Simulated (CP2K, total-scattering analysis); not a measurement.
**Worked example: from partials to totals in BeF2**

A simulated model of BeF2 at 1100 K, fixed volume, from ab initio molecular dynamics with CP2K (PBE, Gaussian and plane waves, DZVP-MOLOPT-SR basis, GTH potentials, 400 Ry, CSVR thermostat, no spin, fixed volume). The average runs over 0.74 ps of 72 atoms, so shells between rare elements are rough. Mean temperature 1056 K, largest m.s.d. 0.65 Å², energy drift +19 meV an atom (last third less first); the first quarter of the run is discarded. Preparation: a classical melt of SiO2 with the elements renamed and the cell rescaled, then 0.3 ps at 1630 K (mean temperature of the first stage 1498 K), too short to forget the start in full. So short a stretch relaxes bonds and nearest shells but still remembers its start. It is a melt by its history, in a run too short to show flow. The potential energy rises by 19 meV an atom from the first to the last third of the average, so the sample is still heating or disordering and this is no equilibrium average. Atom fractions Be 0.3333, F 0.6667; masses Be 9.012, F 18.998 u; density 1.9500 g/cm³; coherent lengths Be 7.79, F 5.654 fm. Faber–Ziman partials at a few Q:

| Q (Å⁻¹) | S F–F | S Be–F | S Be–Be |
| --- | --- | --- | --- |
| 1.60 | 0.332 | 2.457 | 0.895 |
| 4.80 | 0.828 | 1.687 | 1.519 |
| 5.10 | 1.198 | 1.717 | 1.209 |

The pair function g(BeF), r in Å, every 0.06 Å up to its first minimum: 1.35 0.10, 1.41 1.43, 1.47 5.30, 1.53 9.68, 1.59 9.88, 1.65 7.14, 1.71 4.22, 1.77 1.89, 1.83 0.89, 1.89 0.43, 1.95 0.15, 2.01 0.10, 2.07 0.05, 2.13 0.03, 2.19 0.01, 2.25 0.01.

**Tasks.** (a) The number density. (b) The neutron weights. (c) The neutron S(Q) at the listed Q. (d) The Bhatia–Thornton terms S_NN and S_CC there. (e) The number of F around Be.

(a) The mean mass is 0.3333×9.012 + 0.6667×18.998 = 15.670 u, so ρ₀ = 1.9500/(15.670 × 1.66054) = 0.07494 Å⁻³.

(b) ⟨b⟩ = 0.3333×7.79 + 0.6667×5.654 = 6.366 fm. The weight of a pair is ci cj bi bj (2 − δij)/⟨b⟩²: F–F 0.351, Be–F 0.483, Be–Be 0.166; they sum to 1.000.

(c) S = 1 + Σ w (Sij − 1). At 1.60 Å⁻¹: 1 − 0.234 + 0.704 − 0.017 = 1.453; Be–F pushes up most; F–F pulls down most. At 4.80 Å⁻¹: 1 − 0.060 + 0.332 + 0.086 = 1.358; Be–F pushes up most; F–F pulls down most. At 5.10 Å⁻¹: 1 + 0.069 + 0.346 + 0.035 = 1.450; Be–F pushes up most.

(d) S_NN = c₁²S₁₁ + c₂²S₂₂ + 2c₁c₂S₁₂ and S_CC = c₁c₂[1 + c₁c₂(S₁₁ + S₂₂ − 2S₁₂)], with 1 = Be: 1.60 Å⁻¹: S_NN = 1.34, S_CC/(c₁c₂) = 0.18; 4.80 Å⁻¹: S_NN = 1.29, S_CC/(c₁c₂) = 0.77; 5.10 Å⁻¹: S_NN = 1.43, S_CC/(c₁c₂) = 0.77. A random mixture has S_CC/(c₁c₂) = 1; a value well above it means concentration waves of period 2π/Q: alternation near the main peak or below it, clustering toward Q = 0.

(e) n = 4πρ₀ c(F) Σ r² g Δr. The sum Σ r² g over the listed points is 105.6 Å², so n = 4π × 0.07494 × 0.6667 × 105.6 × 0.06 = 3.98; counting pairs in the frames up to 2.26 Å gives 4.00; the coarse grid accounts for the difference. By balance, each F has n c(Be)/c(F) = 1.99 Be.

Measured cost of this study's runs, whether or not they are used above (CP2K, dynamics, PBE, BeF2, 72 atoms, basis DZVP): 2 runs, 16 to 40 min each, on 8 MPI ranks of Arm Neoverse V2, shared host.
